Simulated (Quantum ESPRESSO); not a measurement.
# Band extrema and thermoelectric coefficients of CeO2 (invented, started as CdI2)

Aim: where do the bands of CeO2 (invented, started as CdI2) have their extrema, how heavy are electrons and holes, and what Seebeck coefficient follows?

Calculated with Quantum ESPRESSO 7.5; DFT PBE, scalar-relativistic, plane waves, SSSP efficiency pseudopotentials.

Most raw output is cut from this account.

## Step 1: Starting point

Symmetry: P-3m1, No. 164, trigonal system. The conventional cell has a = 3.210 Å, b = 3.210 Å, c = 5.521 Å, α = 90.00°, β = 90.00°, γ = 120.00°. Nearest to Ce lie 6 O at 2.27 Å. O has 3 Ce at 2.27 Å nearest. Farther neighbours and most contacts between anions are not listed.

## Step 2: A first look on a coarse mesh

A cheap first run: it tells metal from semiconductor and sets the mesh and the occupations of what follows.

File probe.in:

```
&control
   calculation = 'scf'
   prefix = 'x'
   outdir = './tmp'
   pseudo_dir = './pseudo'
   tprnfor = .true.
   tstress = .true.
   verbosity = 'high'
/
&system
   ibrav = 0
   nat = 3
   ntyp = 2
   ecutwfc = 60.0
   ecutrho = 480.0
   occupations = 'smearing'
   smearing = 'gaussian'
   degauss = 0.01
/
&electrons
   conv_thr = 1.0d-07
   mixing_beta = 0.7
   electron_maxstep = 100
/
ATOMIC_SPECIES
 Ce    140.1160  Ce.upf
 O      15.9990  O.upf
CELL_PARAMETERS angstrom
     3.210261307    0.000000000    0.000000000
    -1.605130654    2.780167845    0.000000000
     0.000000000    0.000000000    5.521170000
ATOMIC_POSITIONS crystal
 Ce     0.000000000   0.000000000   0.000000000
 O      0.333333333   0.666666667   0.237375000
 O      0.666666667   0.333333333   0.762625000
K_POINTS automatic
 6 6 4 0 0 0
```

Launch:

```bash
$ OMP_NUM_THREADS=1 mpirun -n 4 pw.x -nk 4 -in probe.in > probe.out
```

Wall time 29 s (4 MPI ranks of Arm Neoverse V2, shared host); peak memory 0.22 GiB; 1.9 min of CPU time.

A gap read on the k-mesh alone can miss the band edges.

This step gave:

```yaml
free_energy: -7695.8032 eV
energy_per_atom: -2565.2677 eV
volume_per_atom: 16.43 Å³
pressure: 14.69 GPa
gap_on_the_ground_state_mesh: 1.223 eV
```

Force by atom:

```csv
atom,x (eV/Å),y (eV/Å),z (eV/Å),size
Ce1,0.00,0.00,0.00,0.00
O2,0.00,0.00,-2.04,2.04
O3,0.00,0.00,2.04,2.04
```

The cell starts compressed (14.7 GPa), and the mesh shows a gap of 1.22 eV.

## Step 3: Relaxing the structure

Band edges move by tens of meV for each per cent of volume, so cell and ions are relaxed before anything is read from the bands.

File relax.in:

```
&control
   calculation = 'vc-relax'
   prefix = 'x'
   outdir = './tmp'
   pseudo_dir = './pseudo'
   tprnfor = .true.
   tstress = .true.
   forc_conv_thr = 2.0d-05
   etot_conv_thr = 1.0d-07
   nstep = 40
/
&system
   ibrav = 0
   nat = 3
   ntyp = 2
   ecutwfc = 60.0
   ecutrho = 480.0
   occupations = 'fixed'
   nbnd = 14
/
&electrons
   conv_thr = 1.0d-11
   mixing_beta = 0.7
   electron_maxstep = 100
/
&ions
/
&cell
   press_conv_thr = 0.1
/
ATOMIC_SPECIES
 Ce    140.1160  Ce.upf
 O      15.9990  O.upf
CELL_PARAMETERS angstrom
     3.210261307    0.000000000    0.000000000
    -1.605130654    2.780167845    0.000000000
     0.000000000    0.000000000    5.521170000
ATOMIC_POSITIONS crystal
 Ce     0.000000000   0.000000000   0.000000000
 O      0.333333333   0.666666667   0.237375000
 O      0.666666667   0.333333333   0.762625000
K_POINTS automatic
 9 9 4 0 0 0
```

Launch:

```bash
$ OMP_NUM_THREADS=1 mpirun -n 4 pw.x -nk 4 -in relax.in > relax.out
```

Wall time 13 min (4 MPI ranks); peak memory 0.27 GiB; 51 min of CPU time.

The steps of the relaxation:

```csv
step,energy less that of the first step (eV),largest force (eV/Å),volume (Å³)
1,0.0000,2.0445,49.28
2,-1.0384,2.2718,52.96
3,-1.9118,1.3060,55.19
4,-2.0430,0.6069,54.45
5,-2.0687,0.2182,53.48
6,-2.0719,0.0895,53.13
7,-2.0729,0.0682,53.15
8,-2.0740,0.0553,53.27
9,-2.0756,0.0426,53.48
10,-2.0780,0.0284,53.85
11,-2.0811,0.0119,54.43
12,-2.0850,0.0068,55.35
13,-2.0892,0.0255,56.78
14,-2.0925,0.0372,58.98
15,-2.0933,0.0176,60.21
16,-2.0936,0.0033,61.02
17,-2.0936,0.0001,61.35
18,-2.0936,0.0006,61.45
19,-2.0936,0.0005,61.52
20,-2.0936,0.0002,61.52
21,-2.1026,0.0010,61.52
```

```csv
cell as run,before,after,change
a (Å),3.210,3.621,+12.8 %
b (Å),3.210,3.621,+12.8 %
c (Å),5.521,5.416,-1.9 %
volume (Å³/atom),16.43,20.51,+24.8 %
```

The atoms that moved most (Å, as changes of fractional coordinates times the final cell):

| atom | dx | dy | dz | length |
| --- | --- | --- | --- | --- |
| O3 | 0.000 | 0.000 | 0.380 | 0.380 |
| O2 | 0.000 | 0.000 | -0.380 | 0.380 |

Final coordinates:

```
Ce O
1.0
     3.62149    0.00000    0.00000
    -1.81075    3.13631    0.00000
     0.00000    0.00000    5.41614
Ce O
1 2
Direct
  0.00000 0.00000 0.00000
  0.33333 0.66667 0.16721
  0.66667 0.33333 0.83279
```

This step gave:

- free energy: -7697.9059 eV
- energy per atom: -2565.9686 eV
- volume per atom: 20.51 Å³
- pressure: -0.1207 GPa
- gap on the ground-state mesh: 2.299 eV

The relaxation ends with a largest force of 0.0010 eV/Å.

## Step 4: Ground state

The self-consistent density of the unstrained cell, on which its band runs build.

File scf.in:

```
&control
   calculation = 'scf'
   prefix = 'x'
   outdir = './tmp'
   pseudo_dir = './pseudo'
   tprnfor = .true.
   tstress = .true.
/
&system
   ibrav = 0
   nat = 3
   ntyp = 2
   ecutwfc = 60.0
   ecutrho = 480.0
   occupations = 'fixed'
   nbnd = 14
/
&electrons
   conv_thr = 1.0d-12
   mixing_beta = 0.7
   electron_maxstep = 100
/
ATOMIC_SPECIES
 Ce    140.1160  Ce.upf
 O      15.9990  O.upf
CELL_PARAMETERS angstrom
     3.621493131    0.000000000    0.000000000
    -1.810746566    3.136305051    0.000000000
     0.000000000    0.000000000    5.416138887
ATOMIC_POSITIONS crystal
 Ce     0.000000000   0.000000000   0.000000000
 O      0.333333333   0.666666667   0.167208150
 O      0.666666667   0.333333333   0.832791850
K_POINTS automatic
 9 9 4 0 0 0
```

Launch:

```bash
$ OMP_NUM_THREADS=1 mpirun -n 4 pw.x -nk 4 -in scf.in > scf.out
```

Wall time 77 s (4 MPI ranks); peak memory 0.25 GiB; 5.1 min of CPU time.

At this level the gap is 2.30 eV on the k-mesh of the self-consistent run, which can miss the band edges.

## Step 5: Band mesh and path

Transport needs the bands over the whole zone. They are solved at fixed density on 18×18×10 points, with empty bands.

nscf.in, as its differences from scf.in of step 4:

```diff
@@ -1,3 +1,4 @@
 &control
-   calculation = 'scf'
+  verbosity = 'high'
+   calculation = 'nscf'
    prefix = 'x'
@@ -5,6 +6,5 @@
    pseudo_dir = './pseudo'
-   tprnfor = .true.
-   tstress = .true.
 /
 &system
+  nbnd = 21
    ibrav = 0
@@ -15,5 +15,6 @@
    occupations = 'fixed'
-   nbnd = 14
 /
 &electrons
+  diago_full_acc = .true.
+  diago_thr_init = 1.0d-9
    conv_thr = 1.0d-12
@@ -34,2 +35,2 @@
 K_POINTS automatic
- 9 9 4 0 0 0
+ 18 18 10 0 0 0
```

Launch:

```bash
$ OMP_NUM_THREADS=1 mpirun -n 4 pw.x -nk 4 -in nscf.in > nscf.out
```

Elapsed: 68 s, on 4 MPI ranks; peak memory 0.23 GiB.

Numbers from this step:

```
gap on the band mesh : 2.299 eV
```

## Step 6: Bands along a path

The levels are followed along a path through the zone.

A path through the symmetry points, for the eye.

bands.in, as its differences from nscf.in of step 5:

```diff
@@ -2,3 +2,3 @@
   verbosity = 'high'
-   calculation = 'nscf'
+   calculation = 'bands'
    prefix = 'x'
@@ -34,3 +34,12 @@
  O      0.666666667   0.333333333   0.832791850
-K_POINTS automatic
- 18 18 10 0 0 0
+K_POINTS crystal
+ 75
+   0.000000000  0.000000000  0.000000000 1
+   0.062500000  0.000000000  0.000000000 1
+   0.125000000  0.000000000  0.000000000 1
+   0.187500000  0.000000000  0.000000000 1
+   0.250000000  0.000000000  0.000000000 1
+   0.312500000  0.000000000  0.000000000 1
+   0.375000000  0.000000000  0.000000000 1
+   0.437500000  0.000000000  0.000000000 1
+      [... 67 more points cut here ...]
```

Launch:

```bash
$ OMP_NUM_THREADS=1 mpirun -n 4 pw.x -nk 4 -in bands.in > bands.out
```

Elapsed: 17 s, on 4 MPI ranks; peak memory 0.23 GiB.

The electronic bands at the labelled points (eV, zero at the Fermi or highest occupied level of the dense run; v1 is the highest filled band, c1 the lowest empty one):

```csv
point,v4,v3,v2,v1,c1,c2,c3,c4
Γ,-2.04,-0.57,-0.30,-0.30,2.33,2.52,2.52,2.84
halfway,-1.59,-0.82,-0.28,-0.27,2.41,2.49,2.60,2.74
M,-0.51,-0.38,-0.19,-0.13,2.44,2.46,2.56,2.57
halfway,-0.58,-0.51,-0.31,-0.24,2.48,2.52,2.55,2.56
K,-0.84,-0.67,-0.67,-0.19,2.52,2.53,2.53,2.69
halfway,-1.61,-0.73,-0.57,-0.07,2.43,2.50,2.60,2.70
Γ,-2.04,-0.57,-0.30,-0.30,2.33,2.52,2.52,2.84
halfway,-1.90,-0.73,-0.31,-0.31,2.31,2.52,2.52,2.84
A,-1.71,-0.94,-0.32,-0.32,2.30,2.52,2.52,2.84
halfway,-1.62,-0.76,-0.28,-0.21,2.39,2.49,2.61,2.74
L,-0.37,-0.26,-0.26,-0.11,2.44,2.46,2.55,2.57
halfway,-0.57,-0.47,-0.24,-0.22,2.48,2.52,2.54,2.56
H,-0.95,-0.56,-0.56,-0.22,2.51,2.53,2.53,2.68
halfway,-1.74,-0.83,-0.30,-0.07,2.41,2.50,2.61,2.71
A,-1.71,-0.94,-0.32,-0.32,2.30,2.52,2.52,2.84
jump to L,-0.37,-0.26,-0.26,-0.11,2.44,2.46,2.55,2.57
halfway,-0.43,-0.34,-0.20,-0.12,2.44,2.46,2.55,2.57
M,-0.51,-0.38,-0.19,-0.13,2.44,2.46,2.56,2.57
jump to H,-0.95,-0.56,-0.56,-0.22,2.51,2.53,2.53,2.68
halfway,-0.91,-0.60,-0.60,-0.20,2.52,2.53,2.53,2.69
K,-0.84,-0.67,-0.67,-0.19,2.52,2.53,2.53,2.69
```

On this path the gap is indirect, 2.30 eV, with the valence top between H and A and the conduction bottom at A. The least direct gap is 2.45 eV.

## Step 7: Search between mesh points

An extremum need not lie on a mesh point. Small steps around each candidate give slope and curvature, and a Newton step moves towards the true extremum.

Edit bands.in of step 6 so:

```diff
@@ -35,11 +35,21 @@
 K_POINTS crystal
- 75
-   0.000000000  0.000000000  0.000000000 1
-   0.062500000  0.000000000  0.000000000 1
-   0.125000000  0.000000000  0.000000000 1
-   0.187500000  0.000000000  0.000000000 1
-   0.250000000  0.000000000  0.000000000 1
-   0.312500000  0.000000000  0.000000000 1
-   0.375000000  0.000000000  0.000000000 1
-   0.437500000  0.000000000  0.000000000 1
-      [... 67 more points cut here ...]
+ 19
+   0.222222222  0.222222222 -0.500000000 1
+   0.254297237  0.206184715 -0.500000000 1
+   0.222222222  0.250000000 -0.500000000 1
+   0.222222222  0.222222222 -0.452030080 1
+   0.244902683  0.230523847 -0.500000000 1
+   0.244902683  0.191240137 -0.500000000 1
+   0.244902683  0.210881992 -0.466080144 1
+   0.244902683  0.210881992 -0.533919856 1
+   0.222222222  0.241864077 -0.466080144 1
+   0.222222222  0.241864077 -0.533919856 1
+   0.190147207  0.238259730 -0.500000000 1
+   0.222222222  0.194444444 -0.500000000 1
+   0.222222222  0.222222222 -0.547969920 1
+   0.199541762  0.213920597 -0.500000000 1
+   0.199541762  0.253204308 -0.500000000 1
+   0.199541762  0.233562453 -0.533919856 1
+   0.199541762  0.233562453 -0.466080144 1
+   0.222222222  0.202580367 -0.533919856 1
+   0.222222222  0.202580367 -0.466080144 1
```

The job ended after 5.7 s (4 MPI ranks; peak memory 0.23 GiB; 22 s of CPU time).

## Step 8: Search between mesh points

File bands.in:

```
&control
  verbosity = 'high'
   calculation = 'bands'
   prefix = 'x'
   outdir = './tmp'
   pseudo_dir = './pseudo'
/
&system
  nbnd = 21
   ibrav = 0
   nat = 3
   ntyp = 2
   ecutwfc = 60.0
   ecutrho = 480.0
   occupations = 'fixed'
/
&electrons
  diago_full_acc = .true.
  diago_thr_init = 1.0d-9
   conv_thr = 1.0d-12
   mixing_beta = 0.7
   electron_maxstep = 100
/
ATOMIC_SPECIES
 Ce    140.1160  Ce.upf
 O      15.9990  O.upf
CELL_PARAMETERS angstrom
     3.621493131    0.000000000    0.000000000
    -1.810746566    3.136305051    0.000000000
     0.000000000    0.000000000    5.416138887
ATOMIC_POSITIONS crystal
 Ce     0.000000000   0.000000000   0.000000000
 O      0.333333333   0.666666667   0.167208150
 O      0.666666667   0.333333333   0.832791850
K_POINTS crystal
 19
   0.215577227  0.215577227 -0.500000000 1
   0.226268899  0.210231391 -0.500000000 1
   0.215577227  0.224836486 -0.500000000 1
   0.215577227  0.215577227 -0.484010027 1
   0.223137380  0.218344435 -0.500000000 1
   0.223137380  0.205249865 -0.500000000 1
   0.223137380  0.211797150 -0.488693381 1
   0.223137380  0.211797150 -0.511306619 1
   0.215577227  0.222124512 -0.488693381 1
   0.215577227  0.222124512 -0.511306619 1
   0.204885555  0.220923063 -0.500000000 1
   0.215577227  0.206317968 -0.500000000 1
   0.215577227  0.215577227 -0.515989973 1
   0.208017073  0.212810019 -0.500000000 1
   0.208017073  0.225904589 -0.500000000 1
   0.208017073  0.219357304 -0.511306619 1
   0.208017073  0.219357304 -0.488693381 1
   0.215577227  0.209029942 -0.511306619 1
   0.215577227  0.209029942 -0.488693381 1
```

Elapsed: 5.5 s, on 4 MPI ranks; peak memory 0.23 GiB.

## Step 9: Effective masses

The curvature is taken from levels at small steps around each extremum, in 13 directions and at two step lengths.

File bands.in:

```
&control
  verbosity = 'high'
   calculation = 'bands'
   prefix = 'x'
   outdir = './tmp'
   pseudo_dir = './pseudo'
/
&system
  nbnd = 21
   ibrav = 0
   nat = 3
   ntyp = 2
   ecutwfc = 60.0
   ecutrho = 480.0
   occupations = 'fixed'
/
&electrons
  diago_full_acc = .true.
  diago_thr_init = 1.0d-9
   conv_thr = 1.0d-12
   mixing_beta = 0.7
   electron_maxstep = 100
/
ATOMIC_SPECIES
 Ce    140.1160  Ce.upf
 O      15.9990  O.upf
CELL_PARAMETERS angstrom
     3.621493131    0.000000000    0.000000000
    -1.810746566    3.136305051    0.000000000
     0.000000000    0.000000000    5.416138887
ATOMIC_POSITIONS crystal
 Ce     0.000000000   0.000000000   0.000000000
 O      0.333333333   0.666666667   0.167208150
 O      0.666666667   0.333333333   0.832791850
K_POINTS crystal
 159
   0.000000000  0.000000000 -0.500000000 1
   0.023055141 -0.011527571 -0.500000000 1
   0.000000000  0.019966338 -0.500000000 1
   0.000000000  0.000000000 -0.465519789 1
   0.016302447  0.005967110 -0.500000000 1
   0.016302447 -0.022269556 -0.500000000 1
   0.016302447 -0.008151223 -0.475618809 1
   0.016302447 -0.008151223 -0.524381191 1
      [... 151 more points cut here ...]
```

Wall time 32 s (4 MPI ranks); peak memory 0.23 GiB.

Numbers from this step:

```
gap                             : 2.297 eV
least direct gap at the extrema : 2.451 eV
```

Principal masses from central differences at 0.008 and 0.03 1/Å; none where several bands meet, where no mass tensor could be fitted or where the gap at the point is too small for a parabola; 0.04 and 0.08 1/Å away from Γ, extrapolated to zero step, since the plane-wave count jumps with k. Band extrema:

```
      band             point      k1      k2   k3  valleys in the zone  degeneracy  E - E_VBM (eV)  direct gap there (eV)  m1 (m_e)  m2 (m_e)  m3 (m_e)  DOS mass of one valley (m_e)  conductivity mass (m_e)  non-parabolicity (1/eV)
conduction                 A       0       0  0.5                    1           1           2.297                  2.618      9.48      9.51      18.1                          11.8                     11.3                        -
conduction                 M       0    -0.5    0                    3           1           2.435                  2.566         -         -         -                             -                        -                        -
   valence  (0.22,0.22,-0.5)  0.2157  0.2157  0.5                    6           1               0                  2.451      1.33      9.74      22.5                          6.62                     3.33                        -
```

Cartesian directions of the cell. Directional masses, by row:

```csv
band,point,branch from the edge,offset from the edge (eV),m along 100 (m_e),m along 010 (m_e),m along 001 (m_e),m along 110 (m_e),m along 101 (m_e),m along 011 (m_e),m along 111 (m_e)
conduction,A,1,0,9.43,9.46,18.2,9.57,12.4,12.5,11.2
conduction,M,1,0,3.28,9.74,-,4.9,6.35,16.5,7.08
conduction,M,2,0.0219,13.8,4.95,-,7.25,25.8,9.63,10.6
valence,"(0.22,0.22,-0.5)",1,0,4.49,1.73,10.1,1.42,5.76,3.01,1.97
```

The refined gap is 2.297 eV, within a few meV of the value on the ground-state mesh. Spin–orbit coupling is left out, and with these heavy atoms it can move the edges and change the masses.

(Continued in part 2 of 2.)

[Launcher and loader lines and one remark on files are left out of these logs.]

[Logs are printed without paths, hosts, clocks, repeated set-up lines and the standing remarks that a program may print on its own settings, such as how far it seeks lower states.]

[Hosts, paths, dates, database ids (printed as entryN), source tags and the programs' standing remarks are cut or masked in the printed files.]
